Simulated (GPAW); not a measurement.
# 1T-TiSSe monolayer: simulated STM images, part 2 of 2

Wanted: filled- and empty-state images of 1T-TiSSe monolayer, with its work function.

GPAW 26.7.0; GPAW, PAW setups; layer in a repeated cell with vacuum, relaxation of atoms and in-plane cell (the session's first sound run).

So far. Step 2 (Relaxing the atoms): The relaxation lowered the energy of the cell by 0.215 eV (energies extrapolated to zero smearing; the optimiser's log prints free energies). The largest force left on a free atom is 0.0034 eV/Å.

## Step 3: Plane waves, PBE

With the geometry fixed, the planar mean of the potential gives the vacuum level on each side.

This step: GPAW, PAW setups; slab in vacuum (GPAW 26.7.0).

The cell differs from the one that the last finished run ended in (c 19.255 → 18.974 Å).

Contents of run.py:

```python
import json
import numpy as np
from ase import Atoms
from ase.dft.stm import STM
from gpaw import GPAW, PW

slab = Atoms(
    ['Se', 'Ti', 'S'],
    positions=[
        [1.73540, 1.00194, 8.00000],
        [0.00000, 0.00000, 9.62995],
        [0.00000, 2.00386, 10.97427]],
    cell=[[3.47079, -0.0, 0.0], [-1.7354, 3.0058, 0.0], [0.0, 0.0, 18.9743]],
    pbc=[True, True, False])

slab.calc = GPAW(mode=PW(400), xc='PBE', kpts={'size': (9, 9, 1), 'gamma': True},
                 occupations={'name': 'fermi-dirac', 'width': 0.05}, nbands='160%',
                 convergence={'density': 1e-05}, maxiter=200,
                 poissonsolver={'dipolelayer': 'xy'},
                 symmetry={'tolerance': 1e-3}, txt='slab.txt')
result = {}
energy = slab.get_potential_energy()
fermi = slab.calc.get_fermi_level()
v = slab.calc.get_electrostatic_potential().mean((0, 1)) - fermi
n = slab.calc.get_pseudo_density().mean((0, 1))
L = slab.cell[2, 2]
z = np.arange(len(v)) * L / len(v)
low, high = slab.positions[:, 2].min(), slab.positions[:, 2].max()
below, above = np.interp([low - 5.8, high + 5.8], z, v)
slopes = [np.interp(x, z, np.gradient(v, z)) for x in (low - 5.8, high + 5.8)]
eps = np.array([[slab.calc.get_eigenvalues(k, s) for k in range(len(slab.calc.get_ibz_k_points()))]
                for s in range(slab.calc.get_number_of_spins())]) - fermi
top, bottom = eps[eps < 0].max(), eps[eps > 0].min()
dipole = slab.get_dipole_moment()[2]
print(f'energy {energy:.4f} eV, Fermi level {fermi:.4f} eV, dipole {dipole:.5f} e A')
print(f'potential 5.8 A off the faces, from the Fermi level: lower {below:.4f} eV, upper {above:.4f} eV')
print(f'slope of the potential there: lower {slopes[0]:.5f}, upper {slopes[1]:.5f} eV/A')
print(f'nearest levels on the mesh: {top:.4f} and {bottom:.4f} eV')
print('magnetic moment', round(slab.get_magnetic_moment(), 3))
result.update(energy=energy, fermi=fermi, dipole=dipole, below=below, above=above, slopes=slopes, edges=[top, bottom],
              z=z.tolist(), v=v.tolist(), n=n.tolist(), positions=slab.positions.tolist(),
              forces=slab.get_forces(apply_constraint=False).tolist(), moments=slab.get_magnetic_moments().tolist())

# Images need the states of the whole zone, up to time reversal
slab.calc = slab.calc.fixed_density(symmetry={'point_group': False}, txt='states.txt', nbands='280%',
                                    convergence={'bands': 'CBM+2.3'})
stm = STM(slab)
result['stm'] = []
for bias in [-1.5, 2.0]:
    height = high + 4.0
    current = stm.get_averaged_current(bias, height)
    x, y, h = stm.scan(bias, current)
    i, f = divmod(height / L * stm.ldos.shape[2], 1)
    I = abs((1 - f) * stm.ldos[:, :, int(i)] + f * stm.ldos[:, :, int(i) + 1])
    print(f'bias {bias} V: mean current at 4.0 A {current:.4e}, corrugation {np.ptp(h):.4f} A')
    result['stm'].append(dict(bias=bias, current=current, h=(h - high).tolist(), I=I.tolist()))
json.dump(result, open('result.json', 'w'))
```

Started as:

```
OMP_NUM_THREADS=1 OPENBLAS_NUM_THREADS=1 python run.py
```

The log of the run:

```text
energy -17.8266 eV, Fermi level -1.8632 eV, dipole -0.00417 e A
potential 5.8 A off the faces, from the Fermi level: lower 5.4237 eV, upper 5.4979 eV
slope of the potential there: lower -0.00000, upper 0.00005 eV/A
nearest levels on the mesh: -0.3097 and 0.0427 eV
magnetic moment 0.0
bias -1.5 V: mean current at 4.0 A 1.5533e-06, corrugation 0.1381 A
bias 2.0 V: mean current at 4.0 A 1.0162e-05, corrugation 0.1441 A
```

Wall time 58 s (1 thread of Intel Xeon Platinum 8488C (Sapphire Rapids), shared host); peak memory 0.34 GiB.

This step gave:

```yaml
dipole_along_the_normal: -0.004170 e·Å
levels_nearest_the_fermi_level_on_the_mesh: -0.3097, 0.04267 eV from the Fermi level
upper_work_function: 5.498 eV
lower_work_function: 5.424 eV
corrugation_minus_1p5: 0.1381 Å
corrugation_2: 0.1441 Å
```

The electrostatic potential energy of an electron (without an applied field's), less the Fermi level, planar mean by z:

```
z (Å)  electrostatic potential energy of an electron (without an applied field's), less the Fermi level, planar mean (eV)
  0.0                                                                                                                5.46
  0.5                                                                                                                5.42
  1.0                                                                                                                5.42
  1.5                                                                                                                5.42
  2.0                                                                                                                5.42
  2.5                                                                                                                5.42
  3.0                                                                                                                5.42
  3.5                                                                                                                5.42
  4.0                                                                                                                5.42
  4.5                                                                                                                5.42
  5.0                                                                                                                5.42
  5.5                                                                                                                5.40
  6.0                                                                                                                5.30
  6.5                                                                                                                4.88
  7.0                                                                                                                2.95
  7.5                                                                                                               -4.83
  8.0                                                                                                               -17.8
  8.5                                                                                                               -7.03
  9.0                                                                                                               -4.92
  9.5                                                                                                               -13.2
 10.0                                                                                                               -9.63
 10.5                                                                                                               -7.64
 11.0                                                                                                               -15.2
 11.5                                                                                                               -2.33
 12.0                                                                                                                3.80
 12.5                                                                                                                5.15
 13.0                                                                                                                5.43
 13.5                                                                                                                5.48
 14.0                                                                                                                5.49
 14.5                                                                                                                5.50
 15.0                                                                                                                5.50
 15.5                                                                                                                5.50
 16.0                                                                                                                5.50
 16.5                                                                                                                5.50
 17.0                                                                                                                5.50
 17.5                                                                                                                5.50
 18.0                                                                                                                5.50
 18.5                                                                                                                5.50
```

Pseudo valence density, planar mean against z:

z (Å), pseudo valence density, planar mean (e/Å³) and a bar:
```
        4       0.00 
        5       0.00 
        6       0.01 
        7       0.12 #####
        8       0.20 ########
        9       0.42 ################
       10       0.77 ##############################
       11       0.35 ##############
       12       0.09 ####
       13       0.00 
       14       0.00 
       15       0.00
```

Tip height over the top atom over a1 and a2. Sample bias -1.5 V, constant current at the mean current 4.0 Å over the top atom.

Ten even steps from '0' (3.96 Å) to '9' (4.10 Å):
```
000013455554310000
000135677765310000
001357888875310000
013578999875310000
135789999875310000
246899999864210001
257899998752111111
357899987531111111
357888875311000011
356777653110000011
245555421100000011
233333211000000011
111111111000000111
000000011000001100
000000011000011000
000000011111110000
000000111111110000
000001223332210000
```
Columns: a1 from 0 to 0.944; rows upwards: a2 from 0 to 0.944.

Local density of states summed over the bias window over a1 and a2. Sample bias -1.5 V, constant height 4.0 Å over the top atom.

Ten even steps from '_' (1.36 × 1e-6 arbitrary) to '@' (2.00 × 1e-6 arbitrary):
```
________..--============--..________
______..--==++******++==--..________
____..--==**##%%%%##**==--..________
__..--==**%%@@@@@@%%**==--..________
..--==**%%@@@@@@@@%%**==--....____..
::==++##@@@@@@@@@@##++==::..........
--==**%%@@@@@@@@%%**==--............
--==**%%@@@@@@%%**==--::..........::
--==**##%%%%##**==--::............::
--==++******++==--::....__..__....::
--============--::....__....__....::
::----------::......__......__......
....................................
__________..........______..........
____________....................____
____________..................______
__________......::::::::......______
__________..::----------::..________
```
Columns: a1 from 0 to 0.944; rows upwards: a2 from 0 to 0.944.

Tip height over the top atom over a1 and a2. Sample bias 2 V, constant current at the mean current 4.0 Å over the top atom.

Ten even steps from '_' (3.93 Å) to '@' (4.08 Å):
```
____..--==****##%%%%##****==--..____
__..----++**%%%%%%%%%%**++----..____
::----==++##%%@@@@%%##++==----::....
--==++++##%%@@@@@@%%##++++==--::..::
==****##%%@@@@@@@@%%##****==--::::--
++**%%%%@@@@@@@@@@%%%%**++==::::::==
**##%%@@@@@@@@@@@@%%##**==--....--==
**%%%%@@@@@@@@@@%%%%**++--::..::--++
##%%%%%%%%%%%%%%%%##++==--::::--==++
**##%%######%%##**++==--::::::--==++
******++++******++==------------==++
++**++==++**++==----::------::----==
====----======--::::::----::::::--==
------------::....::::--::::....::--
::....::::::::..::--------::..::::::
______....::::----======----::::....
______..::--====++++++++====--::..__
______::--==++****##****++==--::____
```
Columns: a1 from 0 to 0.944; rows upwards: a2 from 0 to 0.944.

Local density of states summed over the bias window over a1 and a2. Sample bias 2 V, constant height 4.0 Å over the top atom.

Values in units of 1e-5 arbitrary, 12 rows by 16 columns, each cell a mean:
```
0.9 0.9 1.0 1.0 1.0 1.1 1.1 1.1 1.1 1.1 1.1 1.0 1.0 0.9 0.9 0.9
0.9 1.0 1.0 1.0 1.1 1.1 1.2 1.2 1.1 1.1 1.0 1.0 1.0 0.9 0.9 0.9
1.0 1.0 1.0 1.1 1.1 1.2 1.2 1.2 1.1 1.1 1.0 1.0 1.0 1.0 0.9 1.0
1.0 1.1 1.1 1.1 1.2 1.2 1.2 1.2 1.1 1.1 1.1 1.0 1.0 1.0 1.0 1.0
1.1 1.1 1.2 1.2 1.2 1.2 1.2 1.2 1.1 1.1 1.0 1.0 0.9 0.9 1.0 1.0
1.1 1.1 1.1 1.1 1.1 1.1 1.2 1.1 1.1 1.0 1.0 0.9 0.9 0.9 1.0 1.0
1.1 1.1 1.1 1.1 1.1 1.1 1.1 1.1 1.0 1.0 0.9 0.9 0.9 1.0 1.0 1.0
1.1 1.1 1.0 1.0 1.0 1.1 1.0 1.0 1.0 0.9 0.9 0.9 0.9 0.9 1.0 1.0
1.0 1.0 1.0 1.0 1.0 1.0 1.0 0.9 0.9 0.9 0.9 0.9 0.9 0.9 1.0 1.0
1.0 0.9 0.9 1.0 1.0 1.0 0.9 0.9 0.9 1.0 1.0 0.9 0.9 0.9 1.0 1.0
0.9 0.9 0.9 0.9 1.0 1.0 1.0 1.0 1.0 1.0 1.0 1.0 1.0 1.0 0.9 0.9
0.9 0.9 0.9 0.9 1.0 1.0 1.0 1.1 1.1 1.1 1.0 1.0 1.0 1.0 0.9 0.9
```
Columns: a1 from 0 to 0.944; rows upwards: a2 from 0 to 0.944.

The potential is flat to 5.1e-5 eV/Å where it is read, so the vacuum is wide enough.

## Step 4: Results

| Item | Value |
| --- | --- |
| work function, upper and lower face | 5.498 and 5.424 eV |
| dipole along the normal | -0.00417 e Å |
| corrugation at -1.5 V | 0.138 Å |
| corrugation at 2 V | 0.144 Å |

What this shows: The tip height varies by 0.14 to 0.14 Å over the cell, much the same at every bias tried. Negative sample bias images filled states, positive bias empty ones. The two faces differ by 0.074 eV, the step that the slab's dipole makes (e p/(ε0 A) gives 0.072 eV), so the dipole layer is needed. The images are of Tersoff-Hamann type: an s-wave tip, no tip-sample forces, heights closer than in a microscope. A level lies at the Fermi level, so the layer came out without a gap at this level of theory, however far the next level lies. The runs had no spin polarisation, so a magnetic state, which thin layers of d-metal atoms can have, wasn't tested. The layer's cell and atoms come from the relaxation; spin-orbit coupling and temperature are left out.

[Logs are printed without paths, hosts, clocks, repeated set-up lines and the standing remarks that a program may print on its own settings, such as how far it seeks lower states.]

[Hosts, paths, dates, database ids (printed as entryN), source tags and the programs' standing remarks are cut or masked in the printed files.]
